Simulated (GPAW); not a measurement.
Records of electronic-structure calculations.

```xyz
5
Lattice="2.930 0.000 0.000 -1.465 2.538 0.000 0.000 0.000 22.630" Properties=species:S:1:pos:R:3 subject="Screening of a field by W2NCl2 MXene monolayer" method="GPAW, PAW setups; slab in vacuum (and 2 further levels or steps)" program="GPAW 26.7.0" settings_of_one_run="mode pw, cutoff 500 eV, PBE, k mesh (12, 12), fermi-dirac smearing, smearing width 0.05 eV, nbands 160, dipole on, probe 5.8 Å, vac 8 Å" cost="9 runs, 29 min in all on 1 thread of INTEL XEON PLATINUM 8581C at 2.10GHz (Emerald Rapids), shared host (the runs of this entry)" notes="The cell holds an odd number of electrons, so without spin polarisation it must come out metallic and without a moment, whatever its true state. The layer’s cell and atoms come from the relaxation; spin-orbit coupling and temperature are left out." work_function_upper_and_lower_face="3.922 and 3.904 eV" dipole_along_the_normal="-6.5e-4 e Å" induced_dipole_per_field="0.351 e Å per V/Å" out_of_plane_polarisability_per_area_alpha_eps_0_a="8.54 Å"
Cl    0.000    1.692    8.000
W     1.465    0.846    9.876
N     0.000    0.000   11.315
W     0.000    1.692   12.754
Cl    1.465    0.846   14.630
```

[Logs are printed without paths, hosts, clocks, repeated set-up lines and the standing remarks that a program may print on its own settings, such as how far it seeks lower states.]

[Hosts, paths, dates, database ids (printed as entryN), source tags and the programs' standing remarks are cut or masked in the printed files.]
